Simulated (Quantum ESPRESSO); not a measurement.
# CeO2 (invented, started as CdI2): deformation potentials from strained cells, part 3 of 3

Wanted: volume and shear deformation potentials of CeO2 (invented, started as CdI2), with elastic constants from the same runs. The cell was relaxed beforehand at this level; its volume lies 24.8 % over that of the starting entry.

Quantum ESPRESSO 7.5; DFT PBE, scalar-relativistic, plane waves, SSSP efficiency pseudopotentials.

So far. Step 3 (Effective masses): The refined gap is 2.297 eV, within a few meV of the value on the ground-state mesh. Spin–orbit coupling is left out, and with these heavy atoms it can move the edges and change the masses. Step 10 (Deformation potentials): One per cent more volume, by uniform scaling, moves the gap of 2.30 eV by -28 meV.

## (12) Ground state of the strained cell: along z, +1 %

A run of this session that gave no result, listed at the end.

The cell differs from the one that the last finished run ended in (a 3.658 → 3.621 Å, b 3.631 → 3.621 Å, c 5.416 → 5.470 Å, γ 120.2 → 120.0°).

relax.in reads:

```
&control
   calculation = 'relax'
   prefix = 'x'
   outdir = './tmp'
   pseudo_dir = './pseudo'
   tprnfor = .true.
   tstress = .true.
   forc_conv_thr = 1.5d-04
   etot_conv_thr = 1.0d-06
   nstep = 40
/
&system
   ibrav = 0
   nat = 3
   ntyp = 2
   ecutwfc = 60.0
   ecutrho = 480.0
   occupations = 'fixed'
   nbnd = 14
/
&electrons
   conv_thr = 1.0d-10
   mixing_beta = 0.7
   electron_maxstep = 100
/
&ions
/
ATOMIC_SPECIES
 Ce    140.1160  Ce.upf
 O      15.9990  O.upf
CELL_PARAMETERS angstrom
     3.621493131    0.000000000    0.000000000
    -1.810746566    3.136305051    0.000000000
     0.000000000    0.000000000    5.470300276
ATOMIC_POSITIONS crystal
 Ce     0.000000000   0.000000000   0.000000000
 O      0.333333333   0.666666667   0.167208150
 O      0.666666667   0.333333333   0.832791850
K_POINTS automatic
 6 6 4 0 0 0
```

Launch:

```bash
> OMP_NUM_THREADS=1 mpirun -n 4 pw.x -nk 4 -in relax.in > relax.out
```

Log:

```text
[banner, memory and clock lines left out]
Program PWSCF v.7.5

     file Ce.upf: wavefunction(s)  6S 0P 5D 0D 4F 0F renormalized
     file O.upf: wavefunction(s)  2P renormalized
     Message from routine setup:
     using ibrav=0 with symmetry is DISCOURAGED, use correct ibrav instead

     G-vector sticks info

     bravais-lattice index     =            0
     lattice parameter (alat)  =       6.8436  a.u.
     unit-cell volume          =     419.2893 (a.u.)^3
     number of atoms/cell      =            3
     number of atomic types    =            2
     number of electrons       =        24.00
     number of Kohn-Sham states=           14
     kinetic-energy cutoff     =      60.0000  Ry
     charge density cutoff     =     480.0000  Ry
     scf convergence threshold =      1.0E-10
     mixing beta               =       0.7000
     number of iterations used =            8  plain     mixing
     energy convergence thresh.=      1.0E-06
     force convergence thresh. =      1.5E-04
     Exchange-correlation= SLA  PW   PBX  PBC
                           (   1   4   3   4   0   0   0)
     nstep                     =           40

     celldm(1)=   6.843630  celldm(2)=   0.000000  celldm(3)=   0.000000
     celldm(4)=   0.000000  celldm(5)=   0.000000  celldm(6)=   0.000000

     crystal axes: (cart. coord. in units of alat)
               a(1) = (   1.000000   0.000000   0.000000 )
               a(2) = (  -0.500000   0.866025   0.000000 )
               a(3) = (   0.000000   0.000000   1.510510 )

     reciprocal axes: (cart. coord. in units 2 pi/alat)
               b(1) = (  1.000000  0.577350 -0.000000 )
               b(2) = (  0.000000  1.154701  0.000000 )
               b(3) = (  0.000000 -0.000000  0.662028 )

     PseudoPot. # 1 for Ce read from file:
     ./pseudo/Ce.upf
     Pseudo is Projector augmented-wave + core cor, Zval = 12.0
     Shape of augmentation charge: BESSEL
     Using radial grid of 1102 points,  8 beta functions with:
                l(1) =   0
                l(2) =   0
                l(3) =   1
[...]
Q(r) pseudized with 0 coefficients

     PseudoPot. # 2 for O  read from file:
     ./pseudo/O.upf
     Pseudo is Projector augmented-wave + core cor, Zval =  6.0
     Shape of augmentation charge: BESSEL
     Using radial grid of 1095 points,  4 beta functions with:
[...]
l(3) =   1
                l(4) =   1
     Q(r) pseudized with 0 coefficients

     atomic species   valence    mass     pseudopotential
     Ce               12.00   140.11600     Ce( 1.00)
     O                 6.00    15.99900     O ( 1.00)

     12 Sym. Ops., with inversion, found

   Cartesian axes

     site n.     atom                  positions (alat units)
[...]
ethr =  1.46E-13,  avg # of iterations =  4.6

     End of self-consistent calculation

[...]
k = 0.0000-0.5774 0.0000 (  3274 PWs)   bands (ev):

[...]
k = 0.0000-0.5774 0.1655 (  3282 PWs)   bands (ev):

[...]
k = 0.0000-0.5774-0.3310 (  3296 PWs)   bands (ev):

[...]
k = 0.3333 0.5774 0.0000 (  3306 PWs)   bands (ev):

[...]
k = 0.3333 0.5774 0.1655 (  3273 PWs)   bands (ev):

[...]
k = 0.0000 0.1925-0.1655 (  3297 PWs)   bands (ev):

[...]
k = 0.0000 0.3849-0.1655 (  3292 PWs)   bands (ev):

   -27.6819 -13.5759 -11.8787 -10.3016  -9.7617  -7.4993   2.1044   2.3833
[...]
k =-0.1667 0.4811-0.1655 (  3284 PWs)   bands (ev):

   -27.6189 -13.7511 -12.3298 -10.4861  -9.2634  -7.5366   2.2539   2.8698
[...]
highest occupied, lowest unoccupied level (ev):     4.2101    6.5636

!    total energy              =    -565.78567773 Ry
     total all-electron energy =      -783.479463 Ry
     estimated scf accuracy    <          2.2E-12 Ry

     The total energy is the sum of the following terms:
     one-electron contribution =     -82.43704609 Ry
     hartree contribution      =      54.80000271 Ry
     xc contribution           =     -28.67716032 Ry
     ewald contribution        =     -85.66978770 Ry
     one-center paw contrib.   =    -423.80168632 Ry

     convergence has been achieved in  24 iterations

     Forces acting on atoms (cartesian axes, Ry/au):

[...]
atom    2 type  2   force =     0.00000000    0.00000000    0.00000069
     atom    3 type  2   force =     0.00000000    0.00000000   -0.00000069

     Total force =     0.000001     Total SCF correction =     0.000000

     Computing stress (Cartesian axis) and pressure

          total   stress  (Ry/bohr**3)                   (kbar)     P=       -1.23
[...]
-0.00000000  -0.00000896  -0.00000000           -0.00       -1.32       -0.00
   0.00000000   0.00000000  -0.00000713            0.00        0.00       -1.05

     Energy error            =      2.2E-06 Ry
     Gradient error          =      6.9E-07 Ry/Bohr

     number of scf cycles    =   5
     number of bfgs steps    =   4

     energy             old  =    -565.7856755093 Ry
     energy             new  =    -565.7856777254 Ry

     CASE: energy            _new < energy            _old

     small trust_radius: resetting bfgs history

     new trust radius        =       0.0000006929 bohr
     new conv_thr            =            1.0E-12 Ry

ATOMIC_POSITIONS (crystal)
[...]
O                0.3333333330        0.6666666670        0.1655409467
O                0.6666666670        0.3333333330        0.8344590533

     Writing config-only to output data dir ./tmp/x.save/ :
     XML data file
     NEW-OLD atomic charge density approx. for the potential

     per-process dynamical memory:    77.1 Mb

     Self-consistent Calculation

     iteration #  1     ecut=    60.00 Ry     beta= 0.70
     Davidson diagonalization with overlap
     ethr =  1.00E-06,  avg # of iterations =  1.0

     Threshold (ethr) on eigenvalues was too large:
     Diagonalizing with lowered threshold

     Davidson diagonalization with overlap
```

Wall time 3.3 min (4 MPI ranks of Arm Neoverse V2, shared host); peak memory 0.18 GiB.

The run was cut off at the time limit before the relaxation met all its tests.

## (13) Outcome

* modulus for uniform scaling (Voigt): 66.8 GPa
* conduction volume potential: -1.386 eV, from the electrostatic potential at the nuclei
* valence volume potential: 1.407 eV, from the electrostatic potential at the nuclei
* volume deformation potential of the gap: -2.793 eV, dE_gap/dlnV

In words: The gap changes by -2.79 eV per unit of uniform volume strain; no pressure coefficient is given, since the simple scheme used here fails for monoclinic and triclinic cells, for very soft cells and where levels near the edge can cross. Uniform shrinking of the cell opens the gap. Differences between bands need no reference. Shifts of a single edge depend on the reference, and the one used here is not absolute. Spin–orbit coupling is left out, which can shift and split bands of the heavier elements. The run has no spin, although the cell holds d or f elements that can carry moments. The structure was built on a prototype and is not known to exist; its stability against other structures was not tested. A valley off the symmetry points is so flat that its masses mean little at room temperature.

[Launcher and loader lines and one remark on files are left out of these logs.]

[Logs are printed without paths, hosts, clocks, repeated set-up lines and the standing remarks that a program may print on its own settings, such as how far it seeks lower states.]

[Hosts, paths, dates, database ids (printed as entryN), source tags and the programs' standing remarks are cut or masked in the printed files.]
